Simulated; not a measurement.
# 3-layer 1T-CaCl2 (AA) in a perpendicular field

Aim: how the 3-layer 1T-CaCl2 (AA) screens a field along its normal, and what the field does to its bands. A positive field points along +c.

Main program and level: unnamed code; plane-wave DFT, PBE-D3(BJ), built-in PAW.

## Step 1: Starting point

The cell holds 9 atoms: 6 Cl and 3 Ca. Cell: a = 3.762 Å, b = 3.762 Å, c = 62.842 Å, α = 90.0°, β = 90.0°, γ = 120.0°. Regions: layer 1: 1T-CaCl2, 3 atoms (2 Cl and 1 Ca); layer 2: 1T-CaCl2, 3 atoms (2 Cl and 1 Ca); layer 3: 1T-CaCl2, 3 atoms (2 Cl and 1 Ca). Vacuum lies along c.

## Step 2: Relaxing the slab

The starting cell is a guess, so the in-plane lattice and the atoms are relaxed first, with the slab cut off from its images along the normal.

Input file input.yaml:

```yaml
crystal:
  lattice:
    - [3.762452, 0.0, 0.0]
    - [-1.881226, 3.2583790125, 0.0]
    - [0.0, 0.0, 62.8419424834]
  atoms:
    - { symbol: Cl, position: [0.6666666667, 0.3333333333, 0.3731584205] }
    - { symbol: Ca, position: [0.0, 0.0, 0.3989955767] }
    - { symbol: Cl, position: [0.3333333333, 0.6666666667, 0.4248327328] }
    - { symbol: Cl, position: [0.6666666667, 0.3333333333, 0.4741628438] }
    - { symbol: Ca, position: [0.0, 0.0, 0.5] }
    - { symbol: Cl, position: [0.3333333333, 0.6666666667, 0.5258371562] }
    - { symbol: Cl, position: [0.6666666667, 0.3333333333, 0.5751672672] }
    - { symbol: Ca, position: [0.0, 0.0, 0.6010044233] }
    - { symbol: Cl, position: [0.3333333333, 0.6666666667, 0.6268415795] }
  periodic: [true, true, false]
kpoints:
  mp_grid: { grid: [12, 12, 1] }
hamiltonian:
  xc: pbe
  dispersion: d3bj
scf:
  occupations: { method: fermi_dirac, width: 0.05 }
  convergence: { dr2_threshold: 1.0e-09 }
relax:
  f_tol: 0.004
  max_steps: 90
  cell: {}
output:
  write_potential: true
  write_density: true
  volumetric_format: npy
```

The run is started by

```sh
$ dft run input.yaml --threads 4 --pin off --max-ram 8192MiB --backend cpu --events-out ev --progress --plain --runs-dir out
```

Numbers of over 12 decimals in the logs are rounded to 6 here.

Log:

```text
Warning: relax.cell: scf.convergence.dr2_threshold = 1e-9 eV is looser than the 1.33732672965e-10 eV advised for a relaxation that steers and ends on the stress (1e-10 eV for each atom of the cell: 9, times the square of relax.cell.stress_2d_tol = 0.05 N/m over 25.9 Å (the atoms' height at the walk's start and 5 Å past either face), 1.927e-2 GPa, over a crystal's default 0.05). What an SCF threshold leaves in a stress goes as its square root, and in the free energy as the threshold itself, and one threshold admits the most on a small cell: [figures from the program's tests cut] Set scf.convergence.dr2_threshold to 1.33732672965e-10 eV or tighter. [rest of the remark cut]
Engine: dft, aarch64-unknown-linux-gnu
Pseudopotentials: kind: paw
Pseudopotential: Cl, paw, valence charge 7, recommended cutoff 420 eV (normal), Cl.paw
Pseudopotential: Ca, paw, valence charge 10, recommended cutoff 420 eV (normal), Ca.paw
Functional definition: PBE
  parameter kappa = 0.804
  parameter beta = 0.066725
  exchange = pbe_x(kappa = kappa, mu = beta*pi^2/3)
  correlation = pbe_c(beta = beta)
Crystal: 9 atoms, lattice volume = 770.410 Å³
Basis set: ecut = 420 eV, 15103 PW (Γ), exchange–correlation on 54×54×864 points (8 copies of the dense FFT grid, shifted against one another)
Bands: 45, of which v1, the nominal top of the filled ones, is band 36 counted from 1 (35 counted from 0)
Symmetry: 12 space group operations
Space group: P-3m1 (ITA 164), of the structure as read, at distance tolerance 9.2e-5 Å
k-points: 19 of 144
Non-local potential: Cl, projectors of the file, l = 0: 2, l = 1: 2, l = 2: 2
Non-local potential: Ca, projectors of the file, l = 0: 3, l = 1: 2, l = 2: 2
PAW form: soft (Blöchl's): semilocal exchange-correlation on the pseudo side does not see the compensation charge
PAW one-centre angular grid: Cl, 110 points (default); XC on 64 Gauss nodes
PAW one-centre angular grid: Ca, 110 points (default); XC on 64 Gauss nodes
Initial density: superposition of atomic densities (neutral atoms: chi_scale 0, normalization atom), corrected by the library's trained network
Initial wavefunctions: pseudopotential atomic-orbital guess
Functional: x = pbe(κ = 0.804, μ = 0.219515), c = pbe(β = 0.066725)
SCF iter   1: F=—  HF=-11950.193592 eV  |F-HF|=—  |Δ(HF+E_count)|=         —  Δρ=3.47e-4  dr2=1.45e-3  ethr=1.77e-3  ⟨swp⟩=26.7  Hψ=8707  notcnv=0  defer=9
preconditioner: auto → Resta (q_TF=auto, 1.838 Å⁻¹)  ε∞=1.5  [insulator: Δε(μ)=4.988 eV  Ē_g=14.690 eV  σ=0.050 eV  W_gap=1.00  n_scr=36 (ndim 8)  ℏωp=10.9 eV  f_vac=0.693  D(μ)=0.00/eV (n_scr^D=0)  ε∞_Penn≈1.5  vacuum switching on, ρ_ref=1.6e-2 e/Å³]
SCF iter   2: F=—  HF=-11950.198263 eV  |F-HF|=—  |Δ(HF+E_count)|=   4.67e-3  Δρ=2.07e-4  dr2=2.96e-4  ethr=2.02e-6  ⟨swp⟩=3.7  Hψ=2584  notcnv=0  defer=47
SCF iter   3: F=—  HF=-11950.198530 eV  |F-HF|=—  |Δ(HF+E_count)|=   2.67e-4  Δρ=6.98e-5  dr2=3.07e-5  ethr=4.11e-7  ⟨swp⟩=2.6  Hψ=1572  notcnv=0  defer=47
SCF iter   4: F=—  HF=-11950.198644 eV  |F-HF|=—  |Δ(HF+E_count)|=   1.14e-4  Δρ=1.79e-5  dr2=2.19e-6  ethr=4.27e-8  ⟨swp⟩=3.3  Hψ=1612  notcnv=0  defer=47
SCF iter   5: F=—  HF=-11950.198962 eV  |F-HF|=—  |Δ(HF+E_count)|=   3.18e-4  Δρ=6.62e-6  dr2=4.39e-7  ethr=3.04e-9  ⟨swp⟩=2.5  Hψ=1568  notcnv=0  defer=47
SCF iter   6: F=—  HF=-11950.198962 eV  |F-HF|=—  |Δ(HF+E_count)|=   1.93e-8  Δρ=2.63e-6  dr2=8.06e-8  ethr=6.09e-10  ⟨swp⟩=3.2  Hψ=1621  notcnv=0  defer=47
SCF iter   7: F=—  HF=-11950.198962 eV  |F-HF|=—  |Δ(HF+E_count)|=   1.97e-8  Δρ=6.08e-7  dr2=3.33e-9  ethr=1.12e-10  ⟨swp⟩=2.6  Hψ=1508  notcnv=0  defer=48
SCF iter   8: F=-11950.198962 eV  HF=-11950.198962 eV  |F-HF|=1.98e-10  |Δ(HF+E_count)|=   7.87e-9  Δρ=2.43e-7  dr2=7.43e-10  ethr=1.39e-12  ⟨swp⟩=11.2  Hψ=6437  notcnv=0
SCF 1 converged in 8 iterations: F = -11950.198962 eV  dr2 = 7.43e-10
  greatest PAW one-centre occupation: 0.995 electrons in one spin orbital (limit 2), on the Ca atom at site 7 (counted from 0), in its partial waves of l = 0
relax step   1: F+E_penalty+E_count = -11950.19896230 eV  Δ(F+E_penalty+E_count) = +0.000e0 eV  max|allowed force component| = 3.405e-1 eV/Å  Δτ_max = 0.0000 Å  P = +7.149 N/m  Ω = 770.410 Å³  fix = [c, alpha, beta]  reactions: c +0.000 N/m  (8 SCF iters, accepted)
Crystal: 9 atoms, lattice volume = 846.654 Å³
Basis set: ecut = 420 eV, 16771 PW (Γ), exchange–correlation on 54×54×864 points (8 copies of the dense FFT grid, shifted against one another)
Initial density: handed on by an earlier stage of this run
Initial wavefunctions: those handed on with the density
iter 1 solved again at ethr=2.93e-4 eV; its pass at ethr=3.10e-3 eV (dr2=2.11e-1 eV) is discarded
SCF iter   1: F=—  HF=-11950.717889 eV  |F-HF|=—  |Δ(HF+E_count)|=         —  Δρ=3.52e-3  dr2=2.08e-1  ethr=2.93e-4  ⟨swp⟩=2.9  Hψ=6294  notcnv=0
preconditioner: auto → Resta (q_TF=auto, 1.809 Å⁻¹)  ε∞=1.7  [insulator: Δε(μ)=5.544 eV  Ē_g=10.607 eV  σ=0.050 eV  W_gap=1.00  n_scr=36 (ndim 8)  ℏωp=8.8 eV  f_vac=0.703  D(μ)=0.00/eV (n_scr^D=0)  ε∞_Penn≈1.7  vacuum switching on, ρ_ref=8.2e-3 e/Å³]
SCF iter   2: F=—  HF=-11950.670926 eV  |F-HF|=—  |Δ(HF+E_count)|=   4.70e-2  Δρ=1.65e-3  dr2=2.16e-2  ethr=2.89e-4  ⟨swp⟩=4.1  Hψ=1757  notcnv=0  defer=11
SCF iter   3: F=—  HF=-11950.668445 eV  |F-HF|=—  |Δ(HF+E_count)|=   2.48e-3  Δρ=5.94e-4  dr2=4.03e-3  ethr=3.00e-5  ⟨swp⟩=2.8  Hψ=1825  notcnv=0  defer=13
SCF iter   4: F=—  HF=-11950.668629 eV  |F-HF|=—  |Δ(HF+E_count)|=   1.83e-4  Δρ=1.16e-4  dr2=8.50e-5  ethr=5.60e-6  ⟨swp⟩=2.4  Hψ=1433  notcnv=0  defer=13
SCF iter   5: F=—  HF=-11950.668687 eV  |F-HF|=—  |Δ(HF+E_count)|=   5.87e-5  Δρ=3.09e-5  dr2=1.38e-5  ethr=1.18e-7  ⟨swp⟩=2.7  Hψ=1697  notcnv=0  defer=13
SCF iter   6: F=—  HF=-11950.668689 eV  |F-HF|=—  |Δ(HF+E_count)|=   1.35e-6  Δρ=8.49e-6  dr2=6.29e-7  ethr=1.92e-8  ⟨swp⟩=3.3  Hψ=1706  notcnv=0  defer=13
SCF iter   7: F=—  HF=-11950.669001 eV  |F-HF|=—  |Δ(HF+E_count)|=   3.13e-4  Δρ=2.91e-6  dr2=5.87e-8  ethr=8.74e-10  ⟨swp⟩=2.9  Hψ=1684  notcnv=0  defer=13
SCF iter   8: F=—  HF=-11950.669002 eV  |F-HF|=—  |Δ(HF+E_count)|=   5.82e-8  Δρ=7.32e-7  dr2=3.95e-9  ethr=8.15e-11  ⟨swp⟩=2.9  Hψ=1675  notcnv=0  defer=13
SCF iter   9: F=-11950.669002 eV  HF=-11950.669002 eV  |F-HF|=2.33e-10  |Δ(HF+E_count)|=   4.87e-9  Δρ=1.75e-7  dr2=2.19e-10  ethr=1.39e-12  ⟨swp⟩=10.3  Hψ=6127  notcnv=0
SCF 2 converged in 9 iterations: F = -11950.669002 eV  dr2 = 2.19e-10
  greatest PAW one-centre occupation: 0.995 electrons in one spin orbital (limit 2), on the Ca atom at site 4 (counted from 0), in its partial waves of l = 0
[...]
SCF 3 converged in 9 iterations: F = -11950.788595 eV  dr2 = 1.69e-10
relax step   3: F+E_penalty+E_count = -11950.78859469 eV  Δ(F+E_penalty+E_count) = -1.196e-1 eV  max|allowed force component| = 6.291e-2 eV/Å  Δτ_max = 0.1952 Å  P = +0.943 N/m  Ω = 884.508 Å³  energy of the carried Pulay correction = -7.793e-4 eV  fix = [c, alpha, beta]  reactions: c +0.000 N/m  (9 SCF iters, accepted)
[...]
relax step   4: F+E_penalty+E_count = -11950.81292925 eV  Δ(F+E_penalty+E_count) = -2.433e-2 eV  max|allowed force component| = 2.107e-2 eV/Å  Δτ_max = 0.1951 Å  P = -0.091 N/m  Ω = 899.010 Å³  energy of the carried Pulay correction = -8.707e-4 eV  fix = [c, alpha, beta]  reactions: c -0.000 N/m  (9 SCF iters, accepted)
[...]
relax step   5: F+E_penalty+E_count = -11950.82130931 eV  Δ(F+E_penalty+E_count) = -8.380e-3 eV  max|allowed force component| = 3.869e-2 eV/Å  Δτ_max = 0.1952 Å  P = -0.274 N/m  Ω = 904.610 Å³  energy of the carried Pulay correction = -9.056e-4 eV  fix = [c, alpha, beta]  reactions: c -0.000 N/m  (8 SCF iters, accepted)
[...]
relax step   6: F+E_penalty+E_count = -11950.82194105 eV  Δ(F+E_penalty+E_count) = -6.317e-4 eV  max|allowed force component| = 9.313e-3 eV/Å  Δτ_max = 0.0198 Å  P = -0.099 N/m  Ω = 904.170 Å³  energy of the carried Pulay correction = -9.029e-4 eV  fix = [c, alpha, beta]  reactions: c -0.000 N/m  (7 SCF iters, accepted)
[...]
relax step   7: F+E_penalty+E_count = -11950.82200776 eV  Δ(F+E_penalty+E_count) = -6.671e-5 eV  max|allowed force component| = 9.950e-4 eV/Å  Δτ_max = 0.0016 Å  P = -0.004 N/m  Ω = 903.444 Å³  energy of the carried Pulay correction = -8.984e-4 eV  fix = [c, alpha, beta]  reactions: c -0.000 N/m  (6 SCF iters, accepted)
Basis set: ecut = 420 eV, 17611 PW (Γ), exchange–correlation on 60×60×864 points (8 copies of the dense FFT grid, shifted against one another)
Initial wavefunctions: pseudopotential atomic-orbital guess (no wavefunctions were taken with the density)
iter 1 solved again at ethr=9.20e-6 eV; its pass at ethr=3.10e-3 eV (dr2=6.62e-3 eV) is discarded
SCF iter   1: F=—  HF=-11950.824001 eV  |F-HF|=—  |Δ(HF+E_count)|=         —  Δρ=7.98e-5  dr2=6.49e-6  ethr=9.20e-6  ⟨swp⟩=4.8  Hψ=11076  notcnv=0
eigensolver tolerance schedule: the retry pair's looser diagonalisation over-reported the residual by 1018.98 of it (diagonalisation noise at an unbounded share of the residual, at the tolerance the schedule requests for it); recorded, not acted on — ethr = c·dr2/N_el stays at c = 1.0e-1
preconditioner: auto → Resta (q_TF=auto, 1.790 Å⁻¹)  ε∞=1.7  [insulator: Δε(μ)=5.403 eV  Ē_g=10.528 eV  σ=0.050 eV  W_gap=1.00  n_scr=52 (ndim 8)  ℏωp=8.6 eV  f_vac=0.718  D(μ)=0.00/eV (n_scr^D=0)  ε∞_Penn≈1.7  vacuum switching on, ρ_ref=8.0e-3 e/Å³]
SCF iter   2: F=—  HF=-11950.824686 eV  |F-HF|=—  |Δ(HF+E_count)|=   6.85e-4  Δρ=4.07e-5  dr2=1.70e-6  ethr=9.02e-9  ⟨swp⟩=3.7  Hψ=2350  notcnv=0
SCF iter   3: F=—  HF=-11950.824843 eV  |F-HF|=—  |Δ(HF+E_count)|=   1.57e-4  Δρ=5.53e-6  dr2=3.64e-7  ethr=2.36e-9  ⟨swp⟩=2.2  Hψ=1549  notcnv=0
SCF iter   4: F=—  HF=-11950.824844 eV  |F-HF|=—  |Δ(HF+E_count)|=   7.35e-7  Δρ=1.51e-6  dr2=1.27e-8  ethr=5.06e-10  ⟨swp⟩=3.5  Hψ=1876  notcnv=0
SCF iter   5: F=-11950.824844 eV  HF=-11950.824844 eV  |F-HF|=8.68e-10  |Δ(HF+E_count)|=   6.09e-9  Δρ=3.32e-7  dr2=4.20e-10  ethr=1.39e-12  ⟨swp⟩=16.4  Hψ=8089  notcnv=0
SCF 8 converged in 5 iterations: F = -11950.824844 eV  dr2 = 4.20e-10
relax step   8: F+E_penalty+E_count = -11950.82484397 eV  Δ(F+E_penalty+E_count) = -2.836e-3 eV  max|allowed force component| = 9.907e-4 eV/Å  Δτ_max = 0.0000 Å  P = +0.042 N/m  Ω = 903.444 Å³  fix = [c, alpha, beta]  reactions: c +0.000 N/m  stress off target by 4.16e-2 N/m on what of the cell is left free  SCF on the basis re-selected at this cell (its energy is not comparable with the rows above)  (5 SCF iters)
basis re-selected at this cell: Δ(F+E_penalty+E_count) = -2.836e-3 eV, ΔP = +0.045 N/m vs the last step (what re-selecting the basis moved, of the pressure what is left beyond the Pulay correction that the steps carried, after the strain that the cell walked since its last selection, with what the two solves' SCF thresholds leave and, on support functions, any second-order correction that the steps lacked; it is no measure of the basis error at this ecutwfc). The dense FFT grid was sized anew with the basis: this SCF ran on 30×30×432 points, the steps before it on 27×27×432, so part of this shift can come from that change (see relax.cell in the input reference). [rest of the remark cut]
SCF converged after 5 iterations
Free energy (F): -11950.824844 eV
Harris-Foulkes:  -11950.824844 eV  (|F-HF|=8.68e-10)
Internal energy: -11950.824844 eV  (E = F + TS)
E sigma→0 (E₀):  -11950.824844 eV
Fermi energy:    -5.237137 eV
--- Per-component energies (eV) ---
  E_band       = -1340.725692
  E_kinetic    = 1804.572463
  E_local      = -334369.790371  (includes V_loc(G=0)·N_el)
  E_nonlocal   = 361.023005
  E_hartree    = 166144.657845
  E_xc         = -1058.616432
  E_vxc        = -1250.959940  (∫ρ·V_xc dr)
  E_paw        = -6530.976094  (= ΣΔE_a)
  E_vpaw       = -174.886448  (= ΣTr[D̂ρ^β])
  E_aug_tail   = 0.000523  (compensation charges beyond the density's cutoff)
  E_ewald      = 161700.012100
  E_disp       = -1.707884  (pairwise vdW)
  E_smearing   = -0.000000  (= −TS)
  E_closure    = 0.000000  (closes the sum)
  Σ components = -11950.824844   (vs F -11950.824844, Δ=0.00e0)
--- Forces (eV/Å), atoms counted from 1 ---
  atom   1  Cl    -0.00000000     0.00000000    -0.00052672
  atom   2  Ca     0.00000000    -0.00000000    -0.00016616
  atom   3  Cl     0.00000000    -0.00000000     0.00099069
  atom   4  Cl    -0.00000000     0.00000000    -0.00007291
  atom   5  Ca     0.00000000    -0.00000000     0.00000000
  atom   6  Cl     0.00000000    -0.00000000     0.00007291
  atom   7  Cl    -0.00000000     0.00000000    -0.00099069
  atom   8  Ca    -0.00000000     0.00000000     0.00016616
  atom   9  Cl    -0.00000000    -0.00000000     0.00052672
  max |Σ_I F_I| component: 9.40e-18 eV/Å
--- 2D stress c σ (N/m, compression-positive) ---
        0.041618       0.000000       0.000000
        0.000000       0.041618      -0.000000
        0.000000      -0.000000       0.000000
  P = ½ c Tr σ = 0.0416 N/m
--- Band table (eV; the first three rows and the last of 19) ---
  k-point 0: bands = [... 32 lower, -8.2872, -8.2872, -8.2870, -7.9574, -2.1714, -1.9281, -1.7558, -1.7558, ... 5 higher]
  k-point 1: bands = [... 32 lower, -8.3528, -8.3142, -8.2027, -7.9554, -2.0062, -1.8558 (-1.8558°), -1.7980, -1.7551, ... 5 higher]
  k-point 2: bands = [... 32 lower, -8.3897, -8.3462, -8.1527, -7.9961, -2.0456, -1.9758, -1.9118, -1.4762, ... 5 higher]
  k-point 18: bands = [... 32 lower, -8.6458, -8.6458, -8.5088, -8.5088, -1.6589, -1.4810, -1.3066, -1.3042, ... 5 higher]
  ° read free of the cell's end (the report's vacuum.weakly_bound_levels)
--- Relaxed structure (7 steps of the walk, 7 accepted, 1 SCFs on fresh bases) ---
  F+E_penalty+E_count = -11950.82484397 eV   max|allowed force component| = 9.907e-4 eV/Å   (the final SCF, on the basis selected at the relaxed cell)
  cell:  # Å, volume = 903.4437 Å³
    - [4.074370, 0.0, 0]
    - [-2.037185, 3.528508, 0]
    - [0, 0, 62.8419424834]
  atoms:
    - { symbol: Cl, position: [0.666667, 0.333333, 0.385883] }
    - { symbol: Ca, position: [0, 0, 0.408415] }
    - { symbol: Cl, position: [0.333333, 0.666667, 0.430817] }
    - { symbol: Cl, position: [0.666667, 0.333333, 0.477618] }
    - { symbol: Ca, position: [0, 0, 0.500000] }
    - { symbol: Cl, position: [0.333333, 0.666667, 0.522382] }
    - { symbol: Cl, position: [0.666667, 0.333333, 0.569183] }
    - { symbol: Ca, position: [0, 0, 0.591585] }
    - { symbol: Cl, position: [0.333333, 0.666667, 0.614117] }
```

Run time: 3.2 min. Hardware: 4 threads of Arm Neoverse N1, shared host; peak memory 1.8 GiB.

Step by step:

```csv
step,energy less that of the first step (eV),largest force component (eV/Å),volume (Å³)
1,0.0000,0.3405,770.41
2,-0.4700,0.2627,846.65
3,-0.5896,0.0629,884.51
4,-0.6140,0.0211,899.01
5,-0.6223,0.0387,904.61
6,-0.6230,0.0093,904.17
7,-0.6230,0.0010,903.44
8*,-0.6259,0.0010,903.44
```

Relaxation steps marked * repeat the geometry before them on a plane-wave basis chosen anew for their cell, so energy and pressure can jump there.

The run keeps the 12 symmetry operations that it works with, so distortions that break them were not tested.

```csv
cell as run,before,after,change
a (Å),3.762,4.074,+8.3 %
b (Å),3.762,4.074,+8.3 %
```

The atoms that moved most (Å, along periodic axes as changes of fractional coordinates times the final cell, across vacuum about the mean position):

```csv
atom,dx,dy,dz,length
Cl9,0.000,0.000,-0.800,0.800
Cl1,0.000,0.000,0.800,0.800
Ca8,0.000,0.000,-0.592,0.592
Ca2,0.000,0.000,0.592,0.592
Cl7,0.000,0.000,-0.376,0.376
Cl3,0.000,0.000,0.376,0.376
Cl6,0.000,0.000,-0.217,0.217
Cl4,0.000,0.000,0.217,0.217
```

This step gave:

```yaml
gap_on_the_k_mesh: 5.403 eV
```

The lattice constant a goes from 3.762 to 4.074 Å.

(Continued in part 2 of 2.)

[Logs are printed without paths, hosts, clocks, repeated set-up lines and the standing remarks that a program may print on its own settings, such as how far it seeks lower states.]

[Hosts, paths, dates, database ids (printed as entryN), source tags and the programs' standing remarks are cut or masked in the printed files.]

[Maps of the electrostatic potential energy from the program leave out the sawtooth potential of an applied field or a dipole correction, so their vacuum need not be flat; planar profiles and work functions include it.]
